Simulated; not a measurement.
## Au-Ag-Au stack of (111) layers: electron–phonon coupling and resistivity

Question: is the lattice of Au-Ag-Au stack of (111) layers stable, and if so, what are its coupling constant and resistivity?

Main program and level: unnamed code; DFT LDA, scalar-relativistic, plane waves, PAW; PAW set soft_1.

Most raw output is cut from this account.

## 1. The starting structure

The cell holds 3 atoms: 2 Au and 1 Ag. Cell: a = 2.892 Å, b = 2.892 Å, c = 15.723 Å, α = 90.0°, β = 90.0°, γ = 120.0°. Vacuum lies along c.

## 2. Relaxation

Lattice constant and positions set the bands and the force constants, so the cell is relaxed first.

Input file input.yaml:

```yaml
crystal:
  lattice:
    - [2.89207, 0.0, 0.0]
    - [-1.44603, 2.5046, 0.0]
    - [0.0, 0.0, 15.72273]
  atoms:
    - { symbol: Au, position: [0.0, 0.0, 0.34981213] }
    - { symbol: Ag, position: [0.33333333, 0.66666667, 0.5] }
    - { symbol: Au, position: [0.66666667, 0.33333333, 0.65018787] }
  periodic: [true, true, false]
kpoints:
  mp_grid: { grid: [12, 12, 1] }
hamiltonian:
  xc: lda
  pseudopotentials: { kind: paw, paw: { folder: soft_1 }, xc_functional: pbe }
scf:
  occupations: { method: gaussian, width: 0.1 }
output:
  forces: true
  stress: true
  eigenvalues: true
  write_density: true
  write_potential: true
  elf: true
  volumetric_format: npy
relax:
  adjacent_minimum: "off"
  f_tol: 0.005
  max_steps: 80
  cell: { stress_2d_tol: 0.02 }
```

Started as:

```sh
$ dft run input.yaml --threads 8 --pin off --max-ram 20480MiB --backend cpu --events-out ev --progress --plain --runs-dir out
```

Elapsed: 12 s, on 8 threads of Arm Neoverse V2, shared host; peak memory 0.73 GiB; 83 s of CPU time.

Step by step:

```csv
step,energy less that of the first step (eV),largest force component (eV/Å),volume (Å³)
1,0.0000,0.3385,240.81
2,-0.1648,0.7382,218.36
3,-0.2523,0.1502,222.01
4,-0.2674,0.0251,218.35
5,-0.2675,0.0025,218.25
6,-0.2675,0.0001,218.30
7*,-0.2660,0.0001,218.30
```

Relaxation steps marked * repeat the geometry before them on a plane-wave basis chosen anew for their cell, so energy and pressure can jump there.

The run keeps the 12 symmetry operations that it works with, so distortions that break them were not tested.

```csv
cell as run,before,after,change
a (Å),2.892,2.754,-4.8 %
b (Å),2.892,2.754,-4.8 %
```

The atoms that moved most (Å, along periodic axes as changes of fractional coordinates times the final cell, across vacuum about the mean position):

```csv
atom,dx,dy,dz,length
Au3,0.000,0.000,0.051,0.051
Au1,0.000,0.000,-0.051,0.051
```

Final coordinates:

```xyz
3
Lattice="2.7536 0.0000 0.0000 -1.3768 2.3847 0.0000 0.0000 0.0000 33.2455" Properties=species:S:1:pos:R:3
Au    0.0000    0.0000    5.4494
Ag    0.0000    1.5898    7.8614
Au    1.3768    0.7949   10.2733
```

Numbers from this step:

```
metallic on mesh  : yes
gap on the k-mesh : 0 eV
```

Valence density in the ca plane at fractional y = 0.333, with atoms of Au within 0.2 Å of it. It is the smooth field of the valence electrons, not physical close to the nuclei.

Values in e/Å³, 5 rows by 16 columns, each cell a mean:
```
 0  0  0  0  0  0  0  0  0  1  5  1  0  0  0  0
 0  0  0  0  0  0  0  0  0  2 11  1  0  0  0  0
 0  0  0  0  0  0  0  0  0  1  5  1  0  0  0  0
 0  0  0  0  0  1  0  1  1  0  1  0  0  0  0  0
 0  0  0  0  0  2  0  1  1  0  1  0  0  0  0  0
```
Columns run along c (16.0 Å, from fractional 0.00 to 0.48 of the cell), rows up along a (2.8 Å). Atoms in or near the plane, at fractional coordinates: Au at (0.31, 0.67).

Electrostatic potential energy in the ca plane at fractional y = 0.333, with atoms of Au within 0.2 Å of it. With pseudopotentials it is smooth inside the atoms' cores, unlike the true potential.

Ten even steps from '0' (-46 eV) to '9' (0 eV), each cell a mean:
```
99999999999998777899877888610148999999999999
99999999999999888999988998300017999999999999
99999999999999999999988997200016999999999999
99999999999999888999888898300027999999999999
99999999999998767898866888731258999999999999
99999999999997435888644689876789999999999999
99999999999986324788633689988899999999999999
99999999999997435888644689875689999999999999
```
Columns run along c (16.0 Å, from fractional 0.00 to 0.48 of the cell; values clipped at the 3rd and 97th percentile), rows up along a (2.8 Å). Atoms in or near the plane, at fractional coordinates: Au at (0.31, 0.67).

ELF in the ca plane at fractional y = 0.333, with atoms of Au within 0.2 Å of it. It is the smooth field of the valence electrons, not physical close to the nuclei.

Ten even steps from '0' (0.00) to '9' (0.78), each cell a mean:
```
00000000001223333221222223456653210000000000
00000000001122332211122223568764321000000000
00000000000122332211122224579864321000000000
00000000001122332211222223567764321000000000
00000000001223333221233222455543210000000000
00000000001234454322344322233332210000000000
00000000001234554322344321223322110000000000
00000000001234444322344322334432210000000000
```
Columns run along c (16.0 Å, from fractional 0.00 to 0.48 of the cell), rows up along a (2.8 Å). Atoms in or near the plane, at fractional coordinates: Au at (0.31, 0.67).

The relaxation ends with a largest force component of 1.2e-4 eV/Å.

## 3. Tight relaxation

Residual forces and stress shift phonon frequencies, so the cell is relaxed again, with tight thresholds and the mesh and smearing of this input.

input.yaml, the sections that differ from step 2:

```yaml
crystal:
  lattice:
    - [2.7535568219, -2.7485e-06, 0.0]
    - [-1.3767760307, 2.3846515328, 0.0]
    - [0.0, 0.0, 33.2454533171]
  atoms:
    - { symbol: Au, position: [0.0, 0.0, 0.1639140645] }
    - { symbol: Ag, position: [0.3333333333, 0.6666666667, 0.2364643648] }
    - { symbol: Au, position: [0.6666666667, 0.3333333333, 0.309014665] }
  periodic: [true, true, false]
scf:
  occupations: { method: methfessel_paxton, width: 0.2 }
relax:
  adjacent_minimum: "off"
  f_tol: 0.001
  max_steps: 60
  cell: { stress_2d_tol: 0.002 }
# kpoints, hamiltonian, output: as in step 2
```

Run time: 8.7 s. Hardware: 8 threads; peak memory 0.73 GiB; 61 s of CPU time.

Little changed from the start: no atom moved by 0.005 Å and no cell edge by 0.1 %.

Valence density in the ca plane at fractional y = 0.333, with atoms of Au within 0.2 Å of it. It is the smooth field of the valence electrons, not physical close to the nuclei.

Ten steps, logarithmic in the rise over the least value, from '0' (0 e/Å³) to '9' (14 e/Å³), each cell a mean:
```
00000000000012333211233222467752100000000000
00000000000011222111122123589873100000000000
00000000000011222111111123689974100000000000
00000000000011222111122223589863100000000000
00000000000012343211233222356642100000000000
00000000000023554322355321233321000000000000
00000000000023565322455421222221000000000000
00000000000023554322344322234321000000000000
```
Columns run along c (16.0 Å, from fractional 0.00 to 0.48 of the cell), rows up along a (2.8 Å). Atoms in or near the plane, at fractional coordinates: Au at (0.31, 0.67).

ELF in the ca plane at fractional y = 0.333, with atoms of Au within 0.2 Å of it. It is the smooth field of the valence electrons, not physical close to the nuclei.

Ten even steps from '0' (0.00) to '9' (0.78), each cell a mean:
```
00000000001223333221222223456653211000000000
00000000001122332211122223568764321000000000
00000000000122332211122224579864321000000000
00000000001122332211222223567764321000000000
00000000001223333221233222455543210000000000
00000000001234454322344322233332210000000000
00000000001234554322344321223322110000000000
00000000001234444322344322334432210000000000
```
Columns run along c (16.0 Å, from fractional 0.00 to 0.48 of the cell), rows up along a (2.8 Å). Atoms in or near the plane, at fractional coordinates: Au at (0.31, 0.67).

Electrostatic potential energy in the ca plane at fractional y = 0.333, with atoms of Au within 0.2 Å of it. With pseudopotentials it is smooth inside the atoms' cores, unlike the true potential.

Ten even steps from '0' (-46 eV) to '9' (0 eV), each cell a mean:
```
99999999999998777899877888610148999999999999
99999999999999888999988998300016999999999999
99999999999999999999988997200006999999999999
99999999999999888999888898300027999999999999
99999999999998767898866888731258999999999999
99999999999997435888644689876789999999999999
99999999999986324788633689988899999999999999
99999999999997435888644689875689999999999999
```
Columns run along c (16.0 Å, from fractional 0.00 to 0.48 of the cell; values clipped at the 3rd and 97th percentile), rows up along a (2.8 Å). Atoms in or near the plane, at fractional coordinates: Au at (0.31, 0.67).

## 4. Phonons: q 2×2×1, k 6×6×1

Before any scattering is computed, the phonons show whether the structure is a minimum.

Input file input.yaml:

```yaml
crystal:
  lattice:
    - [2.7529523431, -2.7479e-06, 0.0]
    - [-1.3764737918, 2.3841280385, 0.0]
    - [0.0, 0.0, 33.2454533171]
  atoms:
    - { symbol: Au, position: [0.0, 0.0, 0.1638489798] }
    - { symbol: Ag, position: [0.3333333333, 0.6666666667, 0.2364643648] }
    - { symbol: Au, position: [0.6666666667, 0.3333333333, 0.3090797497] }
  periodic: [true, true, false]
kpoints:
  mp_grid: { grid: [6, 6, 1] }
hamiltonian:
  xc: lda
  pseudopotentials: { kind: paw, paw: { folder: soft_1 }, xc_functional: pbe }
scf:
  occupations: { method: methfessel_paxton, width: 0.2 }
output:
  eigenvalues: true
phonons:
  method: dfpt
  qmesh: [2, 2, 1]
  temperatures: { t_max: 1000, t_step: 50 }
  qpath:
    path:
      - [0.0, 0.0, 0.0]
      - [0.5, 0.0, 0.0]
      - [0.33333333, 0.33333333, 0.0]
      - [0.0, 0.0, 0.0]
    npoints: 10
```

Run time: 34 s. Hardware: 8 threads; peak memory 1.1 GiB; 4.1 min of CPU time.

This step gave:

- zero point energy: 0.05935 eV/cell
- share of imaginary modes in the plain interpolation between solved wavevectors: 0.0015
- highest frequency, solved or plainly interpolated: 206.7 cm⁻¹

Solved on the 2×2×1 mesh alone; all other wavevectors are interpolated. The phonon branches at the labelled points (cm⁻¹):

```csv
point,branch 1,branch 2,branch 3,branch 4,branch 5,branch 6,branch 7,branch 8,branch 9
Γ,0,0,0,22,22,56,56,57,146
halfway,36,61,62,66,83,115,124,141,151
M,64,67,84,90,106,106,173,178,207
halfway,66,67,97,108,118,133,165,170,198
K,69,69,94,143,145,145,155,173,173
halfway,41,64,78,80,99,118,133,143,160
Γ,0,0,0,22,22,56,56,57,146
```

Among the solved wavevectors the lowest mode, translations apart, is 22 cm⁻¹, so these are real on this k mesh.

## 5. Electron–phonon run: q 3×3×1, k 9×9×1, scattering 18×18×1

Phonons, couplings and the Boltzmann equation in one run.

Changes to input.yaml since step 4:

```diff
@@ -11,3 +11,3 @@
 kpoints:
-  mp_grid: { grid: [6, 6, 1] }
+  mp_grid: { grid: [9, 9, 1] }
 hamiltonian:
@@ -21,3 +21,3 @@
   method: dfpt
-  qmesh: [2, 2, 1]
+  qmesh: [3, 3, 1]
   temperatures: { t_max: 1000, t_step: 50 }
@@ -30 +30,4 @@
     npoints: 10
+  electrical_resistivity:
+    mesh: [18, 18, 1]
+    temperatures: [20.0, 50.0, 77.0, 100.0, 150.0, 200.0, 300.0, 400.0, 600.0, 800.0]
```

It took 2.5 min on 8 threads; peak memory 2.1 GiB; 18 min of CPU time.

This step gave:

* zero point energy: 0.05757 eV/cell
* share of imaginary modes in the plain interpolation between solved wavevectors: 0
* highest frequency, solved or plainly interpolated: 207.3 cm⁻¹
* cell height: 33.24 Å
* sheet resistance 300K: 27.82 Ω/square, mean in the plane
* resistivity at 300 K: 9.248 μΩ cm, mean of the axes, of the whole cell with its vacuum
* coupling constant λ: 0.3041
* density of states at the Fermi level: 0.4765 states/eV a spin and cell
* log mean phonon energy ħω_log: 4.553 meV
* transport coupling constant λ_tr: 0.206, 0.206, 0 (xx, yy, zz)
* Drude plasma energy: 4.587, 4.587, 0 eV (xx, yy, zz), of the whole cell with its vacuum
* second-moment phonon energy ħω₂: 8.147 meV, from the broadened α²F curve

Of the whole cell with its vacuum, so only the sheet resistance is a property of the layer; the means are those of the plane. Resistivity, by row:

```csv
T (K),ρ_xx (μΩ cm),ρ_yy,ρ_zz,"ρ by Ziman's lowest order, mean","ρ by relaxation times, mean",within 2 % of the coarser mesh
20,0.1452,0.1452,-,0.3071,0.2573,no
50,1.034,1.034,-,1.467,1.695,no
77,1.981,1.981,-,2.623,3.175,no
100,2.778,2.778,-,3.593,4.414,no
150,4.452,4.452,-,5.652,7.018,no
200,6.075,6.075,-,7.666,9.547,no
300,9.248,9.248,-,11.63,14.5,no
400,12.37,12.37,-,15.57,19.38,no
600,18.5,18.5,-,23.42,29,no
800,24.56,24.56,-,31.31,38.5,no
```

The self-energy step met imaginary modes, so this run fell back to plain Fourier phonons and is not comparable with runs that kept it. Some states were left unconverged by the eigensolver. By its own test the run is not converged in the mesh. λ = 0.304 and 27.8 Ω per square at 300 K. The run's own test puts 11 % between its two finest meshes on the component of the resistivity at 300 K that moves most, so it is not converged.

## 6. Electron–phonon run: q 3×3×1, k 12×12×1, scattering 18×18×1

The next rung changes the k mesh of the density and its response.

Changes to input.yaml since step 5:

```diff
@@ -11,3 +11,3 @@
 kpoints:
-  mp_grid: { grid: [9, 9, 1] }
+  mp_grid: { grid: [12, 12, 1] }
 hamiltonian:
```

The mesh is denser.

The job ended after 3.9 min (8 threads; peak memory 2.7 GiB; 30 min of CPU time).

This step gave:

```
zero point energy                                 : 0.05984 eV/cell
highest frequency, solved or plainly interpolated : 205.9 cm⁻¹
sheet resistance 300K                             : 21.45 Ω/square, mean in the plane
resistivity at 300 K                              : 7.131 μΩ cm, mean of the axes, of the whole cell with its vacuum
coupling constant λ                               : 0.1825
density of states at the Fermi level              : 0.4806 states/eV a spin and cell
log mean phonon energy ħω_log                     : 8.096 meV
transport coupling constant λ_tr                  : 0.143, 0.143, 0 (xx, yy, zz)
Drude plasma energy                               : 4.562, 4.562, 0 eV (xx, yy, zz), of the whole cell with its vacuum
second-moment phonon energy ħω₂                   : 10.83 meV, from the broadened α²F curve
```

Solved on the 3×3×1 mesh alone; all other wavevectors are interpolated. Phonon branches along the path, in cm⁻¹:

```csv
point,branch 1,branch 2,branch 3,branch 4,branch 5,branch 6,branch 7,branch 8,branch 9
Γ,0,0,0,23,23,52,52,78,156
halfway,38,63,64,66,89,110,126,146,151
M,58,68,86,88,103,114,174,177,206
halfway,63,68,97,110,114,138,166,169,198
K,70,70,96,144,144,145,150,175,175
halfway,44,64,80,81,102,114,134,148,161
Γ,0,0,0,23,23,52,52,78,156
```

The Eliashberg function α²F has structure finer than the step of the table below, so its rows give means over 1 meV, whole bins alone (the curve runs from 0.1 to 25.4 meV). Peaks (meV: height): α²F 8.1: 0.267, 9.9: 0.0662, 12.1: 0.0654, 13.5: 0.0845, 19.2: 0.0697; α²F tr 8.3: 0.220, 12.1: 0.0746, 14.1: 0.0784, 20.2: 0.057.

Eliashberg function α²F against phonon energy; means over each step:

```csv
phonon energy (meV),α²F,α²F tr
1,3.4e-4,1.1e-4
2,0.00354,0.00143
3,0.0213,0.00850
4,0.0309,0.0141
5,0.0258,0.0160
6,0.0283,0.0215
7,0.0527,0.0437
8,0.164,0.136
9,0.0191,0.0210
10,0.0413,0.0211
11,0.0314,0.0379
12,0.0479,0.0562
13,0.0543,0.0543
14,0.0602,0.0677
15,0.0325,0.0383
16,0.0272,0.0270
17,0.0190,0.0157
18,0.0242,0.0162
19,0.0530,0.0310
20,0.0503,0.0429
21,0.0357,0.0346
22,0.0111,0.0108
23,0.0125,0.00938
24,0.0112,0.00887
```

Of the whole cell with its vacuum, so only the sheet resistance is a property of the layer; the means are those of the plane. Resistivity, by row:

```csv
T (K),ρ_xx (μΩ cm),ρ_yy,ρ_zz,"ρ by Ziman's lowest order, mean","ρ by relaxation times, mean",within 2 % of the coarser mesh
20,0.0631,0.0631,-,0.1146,0.1101,no
50,0.6928,0.6928,-,0.881,1.089,no
77,1.434,1.434,-,1.711,2.201,no
100,2.065,2.065,-,2.411,3.14,no
150,3.385,3.385,-,3.888,5.103,no
200,4.657,4.657,-,5.322,6.999,no
300,7.131,7.131,-,8.132,10.7,no
400,9.557,9.557,-,10.91,14.35,no
600,14.35,14.35,-,16.47,21.6,no
800,19.08,19.08,-,22.08,28.83,no
```

The cell's resistivity over its height. Table of sheet resistance, along x by temperature:

```csv
temperature (K),"sheet resistance, along x (Ω/square)"
20,0.190
50,2.08
77,4.31
100,6.21
150,10.2
200,14.0
300,21.4
400,28.8
600,43.1
800,57.4
```

Some points of the scattering mesh along the symmetry lines, up to three branches each (those of largest λ), at most 39 rows; the frequencies are those of the scattering step, which can differ from the solved and plainly interpolated ones; single rows converge slowly. Mode couplings:

```csv
q1,q2,q3,branch,ħω (meV),λ_q,half width (meV)
0.3333,0,0,1,5.99,0.0403,0.00218
0.3333,0,0,2,7.97,0.032,0.00307
0.3333,0,0,5,12.73,0.012,0.00293
0.3889,0.2222,0,2,8.57,0.0131,0.00145
0.3889,0.2222,0,4,15.17,0.0361,0.0126
0.3889,0.2222,0,5,15.56,0.0278,0.0101
0.2778,0.2778,0,1,8.21,0.0323,0.00329
0.2778,0.2778,0,4,15.56,0.0266,0.00972
0.2778,0.2778,0,5,15.77,0.0248,0.00931
0.1111,0.1111,0,1,3.61,0.175,0.00345
0.1111,0.1111,0,4,7.98,0.0246,0.00236
0.1111,0.1111,0,8,15.41,0.0117,0.00419
```

Largest shares of lambda; single rows converge slowly. Strongest modes:

```csv
q1,q2,q3,star,branch,ħω (meV),λ_q,half width (meV)
0.05556,0.1667,0,12,1,3.763,0.2291,0.004899
0.05556,0.1111,0,12,1,2.759,0.1958,0.00225
0,0.1667,0,6,1,3.14,0.3183,0.004738
0.1111,0.1667,0,12,1,4.54,0.1251,0.003892
0,0.05556,0,6,8,9.835,0.2055,0.03001
0.1111,0.1111,0,6,1,3.613,0.1749,0.003448
0.05556,0.2222,0,12,1,4.749,0.06639,0.002261
0.1111,0.2222,0,12,1,5.46,0.06581,0.002962
```

300 K. Table of cumulative share of the conductivity, along x by mean free path:

```csv
mean free path (nm),"cumulative share of the conductivity, along x"
17.8,0.00673
19.9,0.0162
22.4,0.0163
25.1,0.0167
28.2,0.0187
31.6,0.0623
35.5,0.321
39.8,0.421
44.7,0.607
50.1,0.932
56.2,0.993
```

Resistivity by mesh:

```csv
mesh,T (K),mean rho (μΩ cm)
18x18x1,20,0.0631
18x18x1,300,7.131
18x18x1,800,19.08
9x9x1,20,0.05599
9x9x1,300,6.391
9x9x1,800,17.92
```

(Part 1 of 2 ends here.)

[Logs are printed without paths, hosts, clocks, repeated set-up lines and the standing remarks that a program may print on its own settings, such as how far it seeks lower states.]

[Hosts, paths, dates, database ids (printed as entryN), source tags and the programs' standing remarks are cut or masked in the printed files.]
